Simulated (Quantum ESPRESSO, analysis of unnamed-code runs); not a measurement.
# Carbon on a silicon site in silicon: force constant, counter-mass and isotope shift of the local mode

## Problem

A carbon atom replacing a silicon atom in crystalline silicon is light and tightly bound. It vibrates above the frequencies of the host lattice and absorbs infrared light at a sharp line, which is used to measure the carbon content of wafers. Replacing the carbon by a heavier isotope moves the line, and the size of the shift shows how far the vibration belongs to the carbon atom.

The neutral defect sits in a 64-site cell of diamond-structure silicon, with four silicon neighbours around the carbon. The frequencies and the amplitude share below are computed. Atoms near the defect were displaced both ways, the force differences gave the force constants, and the mass-weighted matrix of these constants was diagonalised with all other atoms held.

| quantity | symbol | value | unit | origin |
| --- | --- | --- | --- | --- |
| local mode | $\tilde\nu_1$ | 589.50 | cm⁻¹ | computed [1] |
| highest mode carried mainly by host atoms among the displaced ones | $\tilde\nu_h$ | 390.3 | cm⁻¹ | computed [1] |
| share of the squared mass-weighted amplitude on the C atom | $p$ | 0.819 | – | computed [1] |
| its mass in the calculation | $m_1$ | 12.011 | u | tabulated atomic mass |
| mass of the new isotope | $m_2$ | 13.003 | u | tabulated isotope mass |
| mass of a nearest neighbour, Si (4 within 12 % of the shortest distance) | $M$ | 28.09 | u | tabulated atomic mass |
| shortest distance to a neighbour | $d$ | 1.999 | Å | computed [2] |

[1] Computed: Quantum ESPRESSO 7.5, plane-wave DFT, LDA, GBRV 1.5 LDA potentials; harmonic modes of the atoms near the defect from central differences of forces, the other atoms held.

[2] Computed: Quantum ESPRESSO 7.5, plane-wave DFT, LDA, GBRV 1.5 LDA potentials; relaxation of all atoms of a defect supercell at fixed charge in a uniform background.

Constants: $u$ = 1.6605×10⁻²⁷ kg; $c$ = 2.9979×10⁸ m/s.

1. What effective mass moves against the carbon atom, and how does it compare with one silicon neighbour?
2. What force constant does the line imply?
3. Where does the line lie for carbon of mass $m_2$, and where would it lie if the cage were rigid, or if carbon and one silicon atom formed a free molecule?

## Two masses on one spring

Let the carbon mass $m$ and a counter-mass $\chi M$ be joined by a spring $k$. Their relative motion obeys

$$\omega^2 = k\left(\frac{1}{m}+\frac{1}{\chi M}\right).$$

The approximation is to replace the whole moving surroundings by one mass, which stays the same when the isotope changes. The spring stays the same too, since force constants come from the electrons and the nuclear charges.

The two momenta cancel, so the displacements are inversely proportional to the masses. The squared mass-weighted amplitudes, mass times displacement squared, then stand as $1/m$ to $1/\chi M$, and the share of the carbon atom is

$$p=\frac{\chi M}{m+\chi M},\qquad \chi M=\frac{p\,m}{1-p}.$$

## The mass that recoils

$$\chi M=\frac{0.819\times 12.011\ \mathrm{u}}{1-0.819}=54.3\ \mathrm{u},\qquad \chi=\frac{54.3}{28.09}=1.93.$$

The carbon atom works against nearly two silicon masses, but $\chi$ does not count atoms. Suppose the four neighbours were free and moved only along their bonds, by $s$ each, while carbon moved by $a$ along a cube axis. Each bond makes an angle of cosine $1/\sqrt3$ with that axis, so momentum balance gives $m\,a=4Ms/\sqrt3$. The neighbours' part $4Ms^2$ is then $3m^2a^2/(4M)$. A single counter-mass would have $m^2a^2/(\chi M)$, hence $\chi=4/3$. Four neighbours moving together in parallel would give $\chi=4$. The computed value lies between these two, but it does not reveal the pattern by itself: the held atoms further out act as fixed walls, so the momenta of the moving atoms need not cancel. The counter-mass is therefore an effective one, defined by the share $p$.

## The spring

The reduced mass is

$$\mu=\frac{m_1\,\chi M}{m_1+\chi M}=\frac{12.011\times54.3}{12.011+54.3}\ \mathrm{u}=9.835\ \mathrm{u}.$$

With $\omega=2\pi c\tilde\nu_1$, and a factor of 100 to turn cm⁻¹ into m⁻¹,

$$k=\mu\omega^2=9.835\times1.6605\times10^{-27}\ \mathrm{kg}\times\left(2\pi\times2.9979\times10^{8}\times100\times589.50\ \mathrm{s^{-1}}\right)^2=201\ \mathrm{N/m}.$$

This constant belongs to carbon moving against its whole cage, not to one bond. Since $\mu=p\,m_1$, it is proportional to $p$; a rigid cage, with $p=1$, would require a constant larger by the factor $1/0.819$, about a fifth more, for the same line. It also goes as the square of the frequency, so a frequency error of 2 % would change $k$ by about 4 %.

## The heavier isotope

With $k$ and $\chi M$ fixed, the ratio of the two frequencies contains only masses. The digits inside the root should be kept until the end:

$$\tilde\nu_2=589.50\ \mathrm{cm^{-1}}\sqrt{\frac{1/13.003+1/54.3}{1/12.011+1/54.3}}=570.79\ \mathrm{cm^{-1}}.$$

The line moves down by 18.71 cm⁻¹, and the ratio of the old line to the new is $589.50/570.79=1.033$.

For a rigid cage, $\chi\to\infty$:

$$\tilde\nu_2^{(0)}=589.50\ \mathrm{cm^{-1}}\sqrt{\frac{12.011}{13.003}}=566.57\ \mathrm{cm^{-1}}.$$

For a free diatomic molecule, $\chi=1$:

$$\tilde\nu_2^{(1)}=589.50\ \mathrm{cm^{-1}}\sqrt{\frac{12.011\,(13.003+28.09)}{13.003\,(12.011+28.09)}}=573.53\ \mathrm{cm^{-1}}.$$

| step | symbol | value | unit |
| --- | --- | --- | --- |
| effective counter-mass from the share | $\chi M$ | 54.3 | u |
| in units of one neighbour's mass | $\chi$ | 1.93 | – |
| reduced mass | $\mu$ | 9.835 | u |
| force constant | $k$ | 201 | N/m |
| new isotope, counter-mass from the share | $\tilde\nu_2$ | 570.79 | cm⁻¹ |
| rigid cage | $\tilde\nu_2^{(0)}$ | 566.57 | cm⁻¹ |
| free diatomic | $\tilde\nu_2^{(1)}$ | 573.53 | cm⁻¹ |
| ratio of the two lines | $\tilde\nu_1/\tilde\nu_2$ | 1.033 | – |

## What the agreement is worth

The reference is a second diagonalisation with the same computed force constants and the new carbon mass. It therefore tests the treatment of the masses, not the forces.

| quantity | by hand | reference | unit | hand value less reference |
| --- | --- | --- | --- | --- |
| counter-mass from the share against the dynamical matrix with the new mass | 570.79 | 570.80 (a) | cm⁻¹ | −0.010 |
| rigid cage against the dynamical matrix with the new mass | 566.57 | 570.80 (a) | cm⁻¹ | −4.2 |
| free diatomic against the dynamical matrix with the new mass | 573.53 | 570.80 (a) | cm⁻¹ | +2.7 |

(a) Full calculation, as in [1].

The estimate from the share agrees with the reference within the rounding of $p$. Much of this agreement is built in. For any harmonic system with force-constant matrix $\Phi$ and displacement pattern $\mathbf u$,

$$\omega^2=\frac{\mathbf u\cdot\Phi\,\mathbf u}{\sum_i m_i u_i^2},$$

and this quotient is stationary at a true mode. A small change of the carbon mass therefore acts only through the denominator:

$$\frac{d\omega^2}{dm}=-\frac{p\,\omega^2}{m}.$$

The two-mass formula has the slope $-k/m^2$, which is the same, because $k=p\,m\,\omega^2$. The share thus already holds the first-order shift. What is really tested is the curvature over a mass step of 8 %, worth about 1 cm⁻¹.

The two limiting models lack this information. The rigid cage gives all the motion to carbon and overstates the shift by somewhat more than a fifth; the diatomic molecule gives too much to the silicon and understates it by about a seventh.

For the real crystal, any relative error of the computed frequency passes into the shift in the same proportion, and the shift also depends on $p$. An error of 0.01 in $p$ changes it by about 0.2 cm⁻¹. Freeing the held atoms would allow more displacement patterns, and since the highest mode maximises the quotient above, its frequency could only rise for the same force constants. The freed atoms would probably also take some of the amplitude, lowering $p$ and making the shift smaller. The holding affects the host-like modes as well: 390.3 cm⁻¹ is the top of those in the displaced cluster, not the edge of silicon's phonon band, which lies higher.

A measured pair of lines differs in one further respect. The starting mass is the average for natural carbon, whereas each real atom has the mass of one isotope. The carbon-12 line lies about 0.2 cm⁻¹ above the starting line used here, which widens its separation from the carbon-13 line by the same amount.

Wall times in the study that this comes from, which may hold more runs than are used here (Quantum ESPRESSO's pw.x, LDA, cutoff 517 eV), all on 4 MPI ranks of Arm Neoverse V1, shared host:

| run | formula | atoms | k-mesh | runs | wall time |
| --- | --- | --- | --- | --- | --- |
| cell relaxation | Si | 2 | 7×7×7 | 1 | 4.9 s |
| relaxation of atoms | Si63C | 64 | – | 1 | 9.3 min |
| SCF | Si63C | 64 | – | 30 | 43 to 45 s each |
